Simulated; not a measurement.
# Simulated STM of Pb(111)-(√3×√3)R30°-Cu surface alloy, part 3 of 4

What would an STM show on Pb(111)-(√3×√3)R30°-Cu surface alloy at several biases?

Plane-wave DFT, PBE, built-in PAW (the session's first sound run).

So far, work function, upper face (eV): step 2 (relaxation) 3.84; step 3 (images and spectra) 3.82.

## (4) Another functional: hamiltonian.xc = "rpbe"

This step: plane-wave DFT, RPBE, built-in PAW; Tersoff-Hamann images, but for the change named below.

The geometry is kept and the functional is RPBE; other changes against the main runs: but for the change named below files.

Contents of input.yaml:

```yaml
crystal:
  lattice:
    - [6.0624871134, 0.0, 0.0]
    - [3.0312435567, 5.2502678503, 0.0]
    - [0.0, 0.0, 25.8736514975]
  atoms:
    - { symbol: Pb, position: [0.0, 0.0, 0.3285195366] }
    - { symbol: Pb, position: [0.3333333333, 0.3333333333, 0.3285195366] }
    - { symbol: Pb, position: [0.6666666667, 0.6666666667, 0.3285195366] }
    - { symbol: Pb, position: [1.7e-09, 0.6666666667, 0.4389749098] }
    - { symbol: Pb, position: [0.3333333317, 1.7e-09, 0.4389749098] }
    - { symbol: Pb, position: [0.6666666667, 0.3333333317, 0.4389749098] }
    - { symbol: Pb, position: [0.0052865687, 0.3280467646, 0.5596980373] }
    - { symbol: Pb, position: [0.3280467646, 0.6666666667, 0.5596980373] }
    - { symbol: Pb, position: [0.6666666667, 0.0052865687, 0.5596980373] }
    - { symbol: Pb, position: [0.0, 0.0, 0.6656406511] }
    - { symbol: Pb, position: [0.3333333333, 0.3333333333, 0.6656406511] }
    - { symbol: Cu, position: [0.6666666667, 0.6666666667, 0.6344368174] }
kpoints:
  mp_grid: { grid: [12, 12, 1] }
hamiltonian:
  xc: rpbe
scf:
  occupations: { method: fermi_dirac, width: 0.05 }
  convergence: { dr2_threshold: 1.0e-09 }
  n_extra_bands: 25
efield:
  axis: 3
  dipole_correction: true
  ramp_position: 0.97
  ramp_width: 0.06
output:
  band_densities: [{ e_range: [-1.0, 0] }, { e_range: [0, 1.0] }]
  write_potential: true
  write_density: true
  volumetric_format: npy
```

Run with:

```sh
dft run input.yaml --threads 8 --pin off --max-ram 12288MiB --backend cpu --events-out ev --progress --plain --runs-dir out
```

Numbers of over 12 decimals in the logs are rounded to 6 here.

What it wrote:

```text
[...]
Crystal: 12 atoms, lattice volume = 823.550 Å³
Basis set: ecut = 420 eV, 16089 PW (Γ)
Bands: 112, of which v1, the nominal top of the filled ones, is band 87 counted from 1 (86 counted from 0)
Symmetry: 6 space group operations
[...]
k-points: 19 of 144 (time reversal used)
[...]
SCF iter   1: F=—  HF=-137766.971086 eV  |F-HF|=—  |Δ(HF+E_count)|=         —  Δρ=2.11e-3  dr2=3.41e-1  ethr=1.77e-3  p=0.010 e·Å  D=2.15e-3 V/Å  ΔV_dip=-0.06 eV  dr2_dipole=1.74e-1  V_vac-E_F(+/−)=3.50/3.56 eV  ⟨swp⟩=7.5  Hψ=9186  notcnv=0  defer=137
[...]
SCF iter  11: F=-137766.960185 eV  HF=-137766.960185 eV  |F-HF|=5.82e-11  |Δ(HF+E_count)|=  4.07e-10  Δρ=1.45e-7  dr2=1.71e-10  ethr=1.00e-12  p=-0.015 e·Å  D=-3.32e-3 V/Å  ΔV_dip=0.09 eV  dr2_dipole=7.38e-12  V_vac-E_F(+/−)=3.67/3.59 eV  ⟨swp⟩=13.0  Hψ=9601  notcnv=0
SCF 1 converged in 11 iterations: F = -137766.960185 eV  dr2 = 1.71e-10
[...]
SCF converged after 11 iterations
Free energy (F): -137766.960185 eV
[...]
Internal energy: -137766.907721 eV  (E = F + TS)
E sigma→0 (E₀):  -137766.933953 eV
Entropy (-TS):   -0.052464 eV (-4.372 meV/atom)
Fermi energy:    2.643797 eV
Dipole field:    D = -0.003321 V/Å  (p = -0.015114 e·Å, saw-weighted, corrected)
Work function:   Φ+ = 3.6746 eV   Φ− = 3.5887 eV
[...]
--- Band table (eV; the first three rows and the last of 19) ---
  k-point 0: bands = [... 83 lower, 1.3874, 1.4079, 1.4079, 1.5449, 1.7825, 1.7825, 2.4528, 2.4528, ... 21 higher]
  k-point 1: bands = [... 83 lower, 1.2686, 1.2936, 1.5676, 1.6090, 2.0520, 2.1319, 2.5591, 2.6546, ... 21 higher]
  k-point 2: bands = [... 83 lower, 1.4079, 1.5667, 1.6619, 2.1691, 2.3853, 2.5063, 2.9473, 3.1148, ... 21 higher]
  k-point 18: bands = [... 83 lower, 1.5994, 1.9156, 2.2960, 2.2960, 2.5817, 3.1598, 3.1598, 4.0028, ... 21 higher]
--- Band densities, each state counted as filled ---
  window                                       electrons  max residual (eV)  cut levels
  e_range: [-1, 0]                              5.916667             2.6e-6           0
  e_range: [0, 1]                               6.763889             4.8e-4           0
```

Run time: 64 s. Hardware: 8 threads of Arm Neoverse N1, shared host; peak memory 4.4 GiB.

Numbers from this step:

| Quantity | Value |
| --- | --- |
| energy at zero smearing | -137766.9340 eV |
| work function, upper face | 3.675 eV |
| work function, lower face | 3.589 eV |
| dipole along the normal | -0.01511 e·Å |
| decay constant at -1 V | 1.096 Å⁻¹ |
| decay constant at +1 V | 0.9326 Å⁻¹ |
| step between the vacuum levels | 0.08593 eV |

Tip height over the top atom over a1 and a2. Constant current at the density 1.052e-03 e/Å^3, sample bias -1 V.

Ten even steps from '0' (1.81 Å) to '9' (2.82 Å):
```
99998765444444445678999
99998765433322334567899
99998765432211123456789
88988765432110111245678
78888765421100001124567
67777765421000000013456
66777765431100000012345
56677765432100000001234
56677776543110000001234
56677777654210000000134
46778888765421100001124
46788898876543211011124
46788999987654322111234
46788999998765433322334
55678999999876544444444
56678999999887655555555
66678899999987766666666
77777889999887777777777
87777788888887777788888
88877777788877777788999
99887766777776667789999
99987766666665566788999
99988765554444455678999
```
Columns: a1 from 0 to 0.978; rows upwards: a2 from 0 to 0.978.

Tip height over the top atom over a1 and a2. Constant current at the density 1.290e-03 e/Å^3, sample bias +1 V.

Values in Å, 12 rows by 16 columns, each cell a mean:
```
2.75 2.73 2.68 2.60 2.50 2.42 2.37 2.33 2.31 2.29 2.29 2.35 2.46 2.57 2.68 2.73
2.68 2.69 2.66 2.59 2.50 2.39 2.32 2.26 2.24 2.22 2.21 2.24 2.33 2.45 2.57 2.64
2.58 2.61 2.59 2.55 2.46 2.36 2.28 2.23 2.21 2.20 2.19 2.20 2.24 2.32 2.44 2.52
2.48 2.52 2.54 2.51 2.44 2.35 2.27 2.21 2.19 2.20 2.20 2.20 2.21 2.25 2.33 2.42
2.43 2.50 2.54 2.54 2.50 2.42 2.33 2.25 2.21 2.20 2.20 2.20 2.20 2.22 2.28 2.36
2.41 2.51 2.59 2.62 2.61 2.56 2.48 2.38 2.30 2.24 2.22 2.20 2.19 2.20 2.24 2.33
2.38 2.50 2.61 2.68 2.70 2.69 2.63 2.54 2.45 2.35 2.29 2.26 2.24 2.22 2.24 2.30
2.37 2.46 2.58 2.67 2.73 2.75 2.72 2.65 2.57 2.47 2.41 2.37 2.35 2.33 2.31 2.32
2.43 2.45 2.53 2.62 2.69 2.73 2.73 2.69 2.63 2.55 2.50 2.48 2.48 2.48 2.46 2.44
2.56 2.53 2.52 2.55 2.61 2.66 2.67 2.66 2.62 2.56 2.53 2.54 2.57 2.60 2.61 2.59
2.69 2.64 2.58 2.54 2.53 2.55 2.56 2.56 2.53 2.49 2.48 2.52 2.59 2.66 2.70 2.71
2.75 2.72 2.65 2.57 2.50 2.45 2.44 2.42 2.40 2.38 2.38 2.44 2.54 2.64 2.72 2.75
```
Columns: a1 from 0 to 0.978; rows upwards: a2 from 0 to 0.978.

The work function comes to 3.67 eV, -0.15 eV from the first level.

## (5) Another functional: hamiltonian.xc = "r2scan"

This step: plane-wave DFT, r2SCAN, built-in PAW; Tersoff-Hamann images, but for the change named below.

The geometry is kept and the functional is r2SCAN; other changes against the main runs: but for the change named below files and cutoff 420 → 500.

input.yaml, as its differences from that of step 4:

```diff
@@ -21,3 +21,3 @@
 hamiltonian:
-  xc: rpbe
+  xc: r2scan
 scf:
```

What it wrote:

```text
[...]
Crystal: 12 atoms, lattice volume = 823.550 Å³
Basis set: ecut = 500 eV, 20843 PW (Γ), exchange–correlation on 180×180×768 points (64 copies of the dense FFT grid, shifted against one another)
Bands: 112, of which v1, the nominal top of the filled ones, is band 87 counted from 1 (86 counted from 0)
Symmetry: 6 space group operations
[...]
k-points: 19 of 144 (time reversal used)
[...]
SCF iter   1: F=—  HF=-137758.306789 eV  |F-HF|=—  |Δ(HF+E_count)|=         —  Δρ=7.73e-3  dr2=6.92e-1  dr2_τ=1.18e-2  ethr=1.77e-3  p=0.010 e·Å  D=2.15e-3 V/Å  ΔV_dip=-0.06 eV  dr2_dipole=2.02e-1  V_vac-E_F(+/−)=3.72/3.77 eV  ⟨swp⟩=7.6  Hψ=9217  notcnv=0  defer=139
[...]
SCF iter  11: F=-137758.259536 eV  HF=-137758.259536 eV  |F-HF|=1.75e-10  |Δ(HF+E_count)|=   2.42e-9  Δρ=2.87e-7  dr2=6.42e-10  dr2_τ=1.75e-11  ethr=1.00e-12  p=-0.016 e·Å  D=-3.47e-3 V/Å  ΔV_dip=0.09 eV  dr2_dipole=3.95e-12  V_vac-E_F(+/−)=3.88/3.79 eV  ⟨swp⟩=13.0  Hψ=11495  notcnv=0
SCF 1 converged in 11 iterations: F = -137758.259536 eV  dr2 = 6.42e-10
[...]
SCF converged after 11 iterations
Free energy (F): -137758.259536 eV
[...]
Internal energy: -137758.209471 eV  (E = F + TS)
E sigma→0 (E₀):  -137758.234503 eV
Entropy (-TS):   -0.050065 eV (-4.172 meV/atom)
Fermi energy:    2.442140 eV
Dipole field:    D = -0.003476 V/Å  (p = -0.015819 e·Å, saw-weighted, corrected)
Work function:   Φ+ = 3.8781 eV   Φ− = 3.7882 eV
[...]
--- Band table (eV; the first three rows and the last of 19) ---
  k-point 0: bands = [... 83 lower, 1.0764, 1.1279, 1.1279, 1.2232, 1.5088, 1.5088, 2.2187, 2.2187, ... 21 higher]
  k-point 1: bands = [... 83 lower, 0.9809, 0.9995, 1.2644, 1.3172, 1.7903, 1.8777, 2.3385, 2.4389, ... 21 higher]
  k-point 2: bands = [... 83 lower, 1.1148, 1.2865, 1.3872, 1.9301, 2.1622, 2.2838, 2.7626, 2.9139, ... 21 higher]
  k-point 18: bands = [... 83 lower, 1.3388, 1.6624, 2.0510, 2.0510, 2.3975, 2.9861, 2.9861, 3.8936, ... 21 higher]
--- Band densities, each state counted as filled ---
  window                                       electrons  max residual (eV)  cut levels
  e_range: [-1, 0]                              5.416667             3.6e-6           0
  e_range: [0, 1]                               6.166667             4.0e-4           0
```

Run time: 1.9 min. Hardware: 8 threads; peak memory 6.6 GiB; 15 min of CPU time.

This step gave:

| Property | Result |
| --- | --- |
| energy at zero smearing | -137758.2345 eV |
| work function, upper face | 3.878 eV |
| work function, lower face | 3.788 eV |
| dipole along the normal | -0.01582 e·Å |
| decay constant at -1 V | 1.171 Å⁻¹ |
| decay constant at +1 V | 1.018 Å⁻¹ |
| step between the vacuum levels | 0.08993 eV |

Tip height over the top atom over a1 and a2. Constant current at the density 8.680e-04 e/Å^3, sample bias -1 V.

Ten even steps from '_' (1.92 Å) to '@' (2.79 Å):
```
@@@@@@@@%%##**++================++**##%%@@@@@@
@@@@@@@@%%##**++==------::::----==++**##%%@@@@
@@@@@@@@%%##**++==--::::......::--==++**##%%@@
%%%%%%%%%%##**++==--::............::==++**##%%
##%%%%%%####**++==::....________....::==++**##
**##########**++==::....__________....--==++**
****######****++==--....____________..::--==++
++****####****++==--::..______________..::--==
++****######****++==--....____________..::--==
==++**##########**++==::....__________....--==
==++**##%%%%%%####**++==::....________....::==
==++####%%%%%%%%%%##**++==--::............::==
==++##%%%%@@@@@@@@%%##**++==--::::......::--==
==++**##%%@@@@@@@@@@%%##**++==------::::----==
==++**##%%@@@@@@@@@@@@%%##**++================
++++**##%%@@@@@@@@@@@@%%%%##**++++++++++++++++
******####%%@@@@@@@@@@%%%%####****************
##****####%%%%@@@@@@@@%%%%####################
%%##########%%%%%%%%%%%%%%##########%%%%%%%%%%
%%%%%%############%%%%##############%%%%@@@@@@
@@@@%%%%####******######********####%%%%@@@@@@
@@@@@@%%####******++++++++++++****##%%%%@@@@@@
@@@@@@%%%%##**++++============++++**##%%@@@@@@
```
Columns: a1 from 0 to 0.978; rows upwards: a2 from 0 to 0.978.

Tip height over the top atom over a1 and a2. Constant current at the density 1.042e-03 e/Å^3, sample bias +1 V.

Ten even steps from '_' (2.26 Å) to '@' (2.73 Å):
```
@@@@@@%%##**++==----::::::......::--++##%%@@@@
@@@@@@%%##**++----::......______..::==**##%%@@
%%@@%%%%##**++--::......__________..--==**##%%
##%%%%####**==--::....______________::--++**##
**######**++==--::..________________..::--++**
++******++++--::..____________________..::--++
==++++++++==--::..____________________....--==
--==++++++==--::..______________________..::--
--==++++++++==--::..____________________....--
--==++******++++--::..____________________..::
--==++**######**++==--::..________________..::
::==++**##%%%%####**==--::....______________::
::--++##%%%%@@%%%%##**++--::......__________..
::--++**%%@@@@@@@@%%##**++----::......______..
::--==**##%%@@@@@@@@%%##**++==----::::::......
::--==++##%%@@@@@@@@@@%%**++++====--------::::
----==++**##%%@@@@@@@@%%##**++++++++++++====--
++====++++**##%%%%@@%%%%##**++++++++********++
****++++++****####%%####****++++++****########
%%##****++++++****##******++++++++**##%%%%%%%%
@@%%##****++++++++++++++========++**##%%@@@@@@
@@@@%%##**++++==========--------==++**%%@@@@@@
@@@@@@%%##**++==------::::::::::--==**##%%@@@@
```
Columns: a1 from 0 to 0.978; rows upwards: a2 from 0 to 0.978.

The work function comes to 3.88 eV, +0.06 eV from the first level.

## (6) The same run with other settings

This step: plane-wave DFT, PBE, built-in PAW; Tersoff-Hamann images.

A run with a changed input: it repeats the earlier run that gave the images with kpoints.mp_grid.grid from [12, 12, 1] to [3, 3, 1]; its output block differs too.

input.yaml, as its differences from that of step 5:

```diff
@@ -19,5 +19,5 @@
 kpoints:
-  mp_grid: { grid: [12, 12, 1] }
+  mp_grid: { grid: [3, 3, 1] }
 hamiltonian:
-  xc: r2scan
+  xc: pbe
 scf:
```

What it wrote:

```text
[...]
Crystal: 12 atoms, lattice volume = 823.550 Å³
Basis set: ecut = 420 eV, 16089 PW (Γ)
Bands: 112, of which v1, the nominal top of the filled ones, is band 87 counted from 1 (86 counted from 0)
Symmetry: 6 space group operations
[...]
k-points: 3 of 9 (time reversal used)
[...]
SCF iter   1: F=—  HF=-137594.191735 eV  |F-HF|=—  |Δ(HF+E_count)|=         —  Δρ=1.27e-3  dr2=4.65e-2  ethr=1.77e-3  p=0.010 e·Å  D=2.15e-3 V/Å  ΔV_dip=-0.06 eV  dr2_dipole=3.01e-4  V_vac-E_F(+/−)=3.87/3.93 eV  ⟨swp⟩=7.3  Hψ=1456  notcnv=0  defer=24
[...]
SCF iter  10: F=-137594.193697 eV  HF=-137594.193697 eV  |F-HF|=1.51e-9  |Δ(HF+E_count)|=   9.72e-9  Δρ=2.29e-7  dr2=5.66e-10  ethr=1.00e-12  p=-0.004 e·Å  D=-9.37e-4 V/Å  ΔV_dip=0.02 eV  dr2_dipole=3.29e-12  V_vac-E_F(+/−)=3.99/3.97 eV  ⟨swp⟩=14.7  Hψ=1860  notcnv=0
SCF 1 converged in 10 iterations: F = -137594.193697 eV  dr2 = 5.66e-10
[...]
SCF converged after 10 iterations
Free energy (F): -137594.193697 eV
[...]
Internal energy: -137594.137591 eV  (E = F + TS)
E sigma→0 (E₀):  -137594.165644 eV
Entropy (-TS):   -0.056106 eV (-4.676 meV/atom)
Fermi energy:    2.285058 eV
Dipole field:    D = -0.000938 V/Å  (p = -0.004268 e·Å, saw-weighted, corrected)
Work function:   Φ+ = 3.9904 eV   Φ− = 3.9662 eV
[...]
--- Band table (eV) ---
  k-point 0: bands = [... 83 lower, 1.2602, 1.3102, 1.3102, 1.4371, 1.6681, 1.6681, 2.3239, 2.3239, ... 21 higher]
  k-point 1: bands = [... 83 lower, 1.5869, 1.6583, 2.1784, 2.8948, 3.2636, 3.6570, 3.7379, 3.8096, ... 21 higher]
  k-point 2: bands = [... 83 lower, 1.4816, 1.8117, 2.1916, 2.1916, 2.4786, 3.0458, 3.0458, 3.8255, ... 21 higher]
--- Band densities, each state counted as filled ---
  window                                       electrons  max residual (eV)  cut levels
  e_range: [-1, 0]                              7.333333             1.9e-6           0
  e_range: [0, 1]                               4.444444             3.3e-4           0
```

Wall time 10 s (8 threads); peak memory 1.6 GiB.

| quantity | this run | earlier run | difference |
| --- | --- | --- | --- |
| work function, upper face (eV) | 3.990 | 3.823 | 0.17 |
| work function, lower face (eV) | 3.966 | 3.739 | 0.23 |
| dipole along the normal (e·Å) | -0.004268 | -0.01476 | 0.010 |
| decay constant at -1 V (Å⁻¹) | 1.136 | 1.126 | 0.0097 |
| corrugation at -1 V, setpoint from 2.5 Å (Å) | 1.166 | 0.9710 | 0.20 |
| decay constant at +1 V (Å⁻¹) | 1.020 | 0.9720 | 0.048 |
| corrugation at +1 V, setpoint from 2.5 Å (Å) | 0.8792 | 0.5430 | 0.34 |

What moves beyond 0.01 in its unit (for the dipole 0.5 % and 5e-5 e·Å, for corrugations under 0.1 Å a tenth of their size): dipole along the normal (+0.0105 e·Å), corrugation at +1 V, setpoint from 2.5 Å (+0.336 Å), work function, lower face (+0.227 eV), corrugation at -1 V, setpoint from 2.5 Å (+0.195 Å) and work function, upper face (+0.168 eV), among others.

The change shows in the results, which are not taken further.

[end of part 3 of 4]

[Logs are printed without paths, hosts, clocks, repeated set-up lines and the standing remarks that a program may print on its own settings, such as how far it seeks lower states.]

[Hosts, paths, dates, database ids (printed as entryN), source tags and the programs' standing remarks are cut or masked in the printed files.]
